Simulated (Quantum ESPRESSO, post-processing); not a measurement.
# GaN/Ga(1-x)Al(x)N (10-10) interfaces, on the lattice of GaN, stepped through the share x of Al, part 9 of 9

Aim: how the results for GaN/Ga(1-x)Al(x)N (10-10) interfaces, on the lattice of GaN change with the share x of Al.

Quantum ESPRESSO 7.5; plane-wave DFT, PBE, GBRV ultrasoft pseudopotentials.

So far. Step 15 (Relaxing cell and ions, 0.75):  The last row is no step: it is a fresh SCF in the final cell with a new plane-wave basis, +4 meV from the row before. Step 19 (Variable-cell relaxation, 1):  The last row is no step: it is a fresh SCF in the final cell with a new plane-wave basis, +2 meV from the row before.

### Step 20. Ground state, 1

The input, m3.bulk.in:

```
&control
  prefix = 'm3.bulk'
  outdir = './out'
  pseudo_dir = './pseudo'
  calculation = 'scf'
  tprnfor = .true.
/
&system
  ibrav = 0
  nat = 8
  ntyp = 2
  ecutwfc = 40
  ecutrho = 200
  occupations = 'smearing'
  smearing = 'fd'
  degauss = 0.002
  nbnd = 20
/
&electrons
  conv_thr = 1e-09
  mixing_beta = 0.4
  electron_maxstep = 120
/
ATOMIC_SPECIES
  Al  26.9815  al_pbe_v1.uspp.F.UPF
  N   14.0070  n_pbe_v1.2.uspp.F.UPF
CELL_PARAMETERS angstrom
  3.21752206800000 0.00000000000000 0.00000000000000
  0.00000000000000 5.24166076800000 0.00000000000000
  0.00000000000000 0.00000000000000 5.32381458200000
ATOMIC_POSITIONS crystal
  Al  0.500000000000 0.500559632600 0.167794876200
  N   0.500000000000 0.876440369600 0.170949896600
  Al  0.000000000000 0.000559627700 0.332205123800
  N   0.000000000000 0.376440369900 0.329050100700
  Al  0.000000000000 0.500559627600 0.667794876300
  N   0.000000000000 0.876440370300 0.670949899300
  Al  0.500000000000 0.000559632800 0.832205123700
  N   0.500000000000 0.376440369400 0.829050103400
K_POINTS automatic
  10 6 6 0 0 0
```

Started as:

```console
$ OMP_NUM_THREADS=1 mpirun -n 4 pw.x -nk 4 -in m3.bulk.in > m3.bulk.out
```

The log of the run:

```text
[banner, memory and clock lines left out]
Program PWSCF v.7.5 starts
[...]
Message from routine setup:
[...]
number of electrons       =        32.00
     number of Kohn-Sham states=           20
     kinetic-energy cutoff     =      40.0000  Ry
     charge density cutoff     =     200.0000  Ry
[...]
number of k points=   120  Fermi-Dirac smearing, width (Ry)=  0.0020
[...]
Dense  grid:    28959 G-vectors     FFT dimensions: (  27,  45,  45)
[...]
Starting wfcs are   32 randomized atomic wfcs
[...]
estimated scf accuracy    <       2.37052274 Ry
[...]
estimated scf accuracy    <       0.07510490 Ry
[...]
estimated scf accuracy    <       0.02605553 Ry
[...]
estimated scf accuracy    <       0.00801811 Ry
[...]
estimated scf accuracy    <       0.00031535 Ry
[...]
estimated scf accuracy    <       0.00015631 Ry
[...]
estimated scf accuracy    <       0.00002015 Ry
[...]
estimated scf accuracy    <       0.00000008 Ry
[...]
estimated scf accuracy    <       0.00000001 Ry
[...]
estimated scf accuracy    <       0.00000001 Ry
[...]
the Fermi energy is     8.8523 ev
!    total energy              =    -108.18385413 Ry
     estimated scf accuracy    <          4.8E-10 Ry
     smearing contrib. (-TS)   =       0.00000000 Ry
     internal energy E=F+TS    =    -108.18385413 Ry
[...]
one-electron contribution =      -7.30353777 Ry
     hartree contribution      =      23.32813938 Ry
     xc contribution           =     -39.24212638 Ry
     ewald contribution        =     -84.96632936 Ry
     convergence has been achieved in  11 iterations
[...]
Total force =     0.001006     Total SCF correction =     0.000008
[...]
```

Elapsed: 26 s, on 4 MPI ranks of Arm Neoverse V1, shared host; peak memory 0.35 GiB; 1.7 min of CPU time.

Read from the output:

* free energy: -1471.9163 eV
* Fermi energy: 8.852 eV
* valence top, on the run's zero: 6.434 eV
* conduction bottom, on the run's zero: 9.879 eV
* gap by band count: 3.445 eV

### Step 21. SCF with pw.x, 1

System of this step: GaN/Ga(1-x)Al(x)N (10-10) superlattice, x = 4/4. The cell holds 32 atoms: 8 Ga, 16 N and 8 Al. Cell: a = 3.218 Å, b = 5.242 Å, c = 21.793 Å, α = 90.0°, β = 90.0°, γ = 90.0°. The structure's axis is c.

The input, m3.scf.in:

```
&control
  prefix = 'm3.scf'
  outdir = './out'
  pseudo_dir = './pseudo'
  calculation = 'scf'
  tprnfor = .true.
/
&system
  ibrav = 0
  nat = 32
  ntyp = 3
  ecutwfc = 40
  ecutrho = 200
  occupations = 'smearing'
  smearing = 'fd'
  degauss = 0.002
/
&electrons
  conv_thr = 1e-08
  mixing_beta = 0.4
  electron_maxstep = 160
  mixing_mode = 'TF'
  mixing_ndim = 12
/
ATOMIC_SPECIES
  Ga  69.7230  ga_pbe_v1.4.uspp.F.UPF
  N   14.0070  n_pbe_v1.2.uspp.F.UPF
  Al  26.9815  al_pbe_v1.uspp.F.UPF
CELL_PARAMETERS angstrom
  3.21752206800000 0.00000000000000 0.00000000000000
  0.00000000000000 5.24166076800000 0.00000005600000
  0.00000000000000 0.00000000000000 21.79344172400000
ATOMIC_POSITIONS crystal
  Ga  0.500000000000 0.500139361300 0.000000000000
  N   0.500000000000 0.876860436800 -0.000000318391
  Ga  0.000000000000 0.000139495500 0.042618699543
  N   0.000000000000 0.376860640500 0.042618922756
  Ga  0.000000000000 0.500139531900 0.127857346875
  N   0.000000000000 0.876860670000 0.127857127369
  Ga  0.500000000000 0.000139393900 0.170476048949
  N   0.500000000000 0.376860470200 0.170476366931
  Ga  0.500000000000 0.500139361300 0.255714831580
  N   0.500000000000 0.876860436800 0.255714513189
  Ga  0.000000000000 0.000139495500 0.298333531123
  N   0.000000000000 0.376860640500 0.298333754336
  Ga  0.000000000000 0.500139531900 0.383572178455
  N   0.000000000000 0.876860670000 0.383571958949
  Ga  0.500000000000 0.000139393900 0.426190880529
  N   0.500000000000 0.376860470200 0.426191198511
  Al  0.500000000000 0.500559632600 0.511429663160
  N   0.500000000000 0.876440369600 0.512200387850
  Al  0.000000000000 0.000559627700 0.551592648185
  N   0.000000000000 0.376440369900 0.550821922835
  Al  0.000000000000 0.500559627600 0.633572247394
  N   0.000000000000 0.876440370300 0.634342972719
  Al  0.500000000000 0.000559632800 0.673735232370
  N   0.500000000000 0.376440369400 0.672964507705
  Al  0.500000000000 0.500559632600 0.755714831580
  N   0.500000000000 0.876440369600 0.756485556270
  Al  0.000000000000 0.000559627700 0.795877816605
  N   0.000000000000 0.376440369900 0.795107091256
  Al  0.000000000000 0.500559627600 0.877857415814
  N   0.000000000000 0.876440370300 0.878628141139
  Al  0.500000000000 0.000559632800 0.918020400790
  N   0.500000000000 0.376440369400 0.917249676125
K_POINTS automatic
  6 5 1 0 0 0
```

Started as:

```console
$ OMP_NUM_THREADS=1 mpirun -n 4 pw.x -nk 2 -in m3.scf.in > m3.scf.out
```

The log of the run:

```text
[banner, memory and clock lines left out]
Program PWSCF v.7.5 starts
[...]
Message from routine setup:
[...]
number of electrons       =       256.00
     number of Kohn-Sham states=          154
     kinetic-energy cutoff     =      40.0000  Ry
     charge density cutoff     =     200.0000  Ry
[...]
number of k points=    12  Fermi-Dirac smearing, width (Ry)=  0.0020
[...]
Dense  grid:   118579 G-vectors     FFT dimensions: (  27,  45, 192)
[...]
Starting wfcs are  192 randomized atomic wfcs
[...]
estimated scf accuracy    <    4062.69594374 Ry
[...]
negative rho (up, down):  1.955E-01 0.000E+00
[...]
estimated scf accuracy    <    2667.11631545 Ry
[...]
negative rho (up, down):  2.580E-02 0.000E+00
[...]
estimated scf accuracy    <     143.45659164 Ry
[...]
negative rho (up, down):  1.100E-03 0.000E+00
[...]
estimated scf accuracy    <      41.78377953 Ry
[...]
negative rho (up, down):  6.755E-04 0.000E+00
[...]
estimated scf accuracy    <     238.34301561 Ry
[...]
negative rho (up, down):  7.681E-05 0.000E+00
[...]
estimated scf accuracy    <      60.86800557 Ry
[...]
negative rho (up, down):  1.877E-03 0.000E+00
[...]
estimated scf accuracy    <       2.14247697 Ry
[...]
negative rho (up, down):  2.138E-02 0.000E+00
[...]
estimated scf accuracy    <       1.17610391 Ry
[...]
negative rho (up, down):  5.276E-03 0.000E+00
[...]
estimated scf accuracy    <       0.66019317 Ry
[...]
negative rho (up, down):  2.342E-03 0.000E+00
[...]
estimated scf accuracy    <       0.76180589 Ry
[...]
negative rho (up, down):  4.862E-04 0.000E+00
[...]
estimated scf accuracy    <       0.54196354 Ry
[...]
negative rho (up, down):  2.958E-05 0.000E+00
[...]
estimated scf accuracy    <       0.49977978 Ry
[...]
negative rho (up, down):  1.061E-06 0.000E+00
[...]
estimated scf accuracy    <       0.45137640 Ry
[...]
negative rho (up, down):  1.795E-06 0.000E+00
[...]
estimated scf accuracy    <       0.27818080 Ry
[...]
estimated scf accuracy    <       0.23387998 Ry
[...]
estimated scf accuracy    <       0.17381935 Ry
[...]
estimated scf accuracy    <       0.10625209 Ry
[...]
estimated scf accuracy    <       0.04648814 Ry
[...]
estimated scf accuracy    <       0.00212629 Ry
[...]
estimated scf accuracy    <       0.00035340 Ry
[...]
estimated scf accuracy    <       0.00003055 Ry
[...]
estimated scf accuracy    <       0.00001553 Ry
[...]
estimated scf accuracy    <       0.00000359 Ry
[...]
estimated scf accuracy    <       0.00000244 Ry
[...]
estimated scf accuracy    <       0.00000234 Ry
[...]
estimated scf accuracy    <       0.00000126 Ry
[...]
estimated scf accuracy    <       0.00000100 Ry
[...]
estimated scf accuracy    <       0.00000059 Ry
[...]
estimated scf accuracy    <       0.00000030 Ry
[...]
estimated scf accuracy    <       0.00000015 Ry
[...]
estimated scf accuracy    <       0.00000006 Ry
[...]
estimated scf accuracy    <       0.00000003 Ry
[...]
estimated scf accuracy    <       0.00000002 Ry
[...]
the Fermi energy is     9.9413 ev
!    total energy              =   -3700.75009962 Ry
     estimated scf accuracy    <          6.5E-09 Ry
     smearing contrib. (-TS)   =      -0.00000000 Ry
     internal energy E=F+TS    =   -3700.75009962 Ry
[...]
one-electron contribution =   -8325.69885696 Ry
     hartree contribution      =    4294.35566458 Ry
     xc contribution           =    -510.88457532 Ry
     ewald contribution        =     841.47766808 Ry
     convergence has been achieved in  34 iterations
[...]
Total force =     0.064976     Total SCF correction =     0.000572
[...]
```

It took 9.6 min on 4 MPI ranks; peak memory 1.2 GiB.

Numbers from this step:

- free energy: -50351.2702 eV
- Fermi energy: 9.941 eV

### Step 22. The line-up

This step gave:

- mean potential in the stack, first crystal: 3.112 eV
- slope of the running mean in the stack, first crystal: 4.61e-4 eV/Å
- mean potential in the stack, second crystal: 3.061 eV
- valence top over the bulk's mean potential, second crystal: 5.051 eV
- conduction bottom over the bulk's mean potential, second crystal: 8.496 eV
- slope of the running mean in the stack, second crystal: -9.44e-4 eV/Å
- period along the stack, second crystal: 5.324 Å

### Step 23. The series side by side

The series in one table:

```tsv
the share x of Al	valence offset (eV)	conduction offset (eV)	gap of the second crystal on the mesh (eV)	period of the second crystal (Å)
0.25	-0.2525	0.1249	2.117	5.506
0.5	-0.243	0.4071	2.389	5.444
0.75	-0.4333	0.7588	2.931	5.382
1	-0.7075	0.9984	3.445	5.324
```

### Step 24. The arithmetic

For the member at 1: valence offset = (5.051 + 3.061) − (5.708 + 3.112) = -0.708 eV, each valence top over its crystal's mean potential plus that mean in the stack.

A least-squares line through the valence offset has a slope of -0.622 eV per unit of the series and misses single members by up to 0.088 eV.

### Step 25. Results

```yaml
valence_offset_at_0p25_and_at_1: -0.25, -0.71 eV
conduction_offset_at_0p25_and_at_1: 0.12, 1.00 eV
gap_of_the_second_crystal_on_the_mesh_at_0p25_and_at_1: 2.12, 3.45 eV
period_of_the_second_crystal_at_0p25_and_at_1: 5.51, 5.32 Å
```

What this shows: The series holds 4 members (PBE, GBRV ultrasoft). From 0.25 to 1 the valence offset goes from -0.25 to -0.71 eV by way of -0.24 at 0.5. From 0.25 to 1 the conduction offset rises from 0.12 to 1.00 eV. From 0.25 to 1 the gap of the second crystal on the mesh rises from 2.12 to 3.45 eV. From 0.25 to 1 the period of the second crystal falls from 5.51 to 5.32 Å. Ordered cells stand for random alloys; interfaces are abrupt and unrelaxed; gaps of this level are too small; no spin-orbit coupling; edges are those of the mesh.

[Logs are printed without paths, hosts, clocks, repeated set-up lines and the standing remarks that a program may print on its own settings, such as how far it seeks lower states.]

[Hosts, paths, dates, database ids (printed as entryN), source tags and the programs' standing remarks are cut or masked in the printed files.]

[Maps of the electrostatic potential energy from the unnamed code leave out the sawtooth potential of an applied field or a dipole correction, so their vacuum need not be flat; planar profiles and work functions include it.]
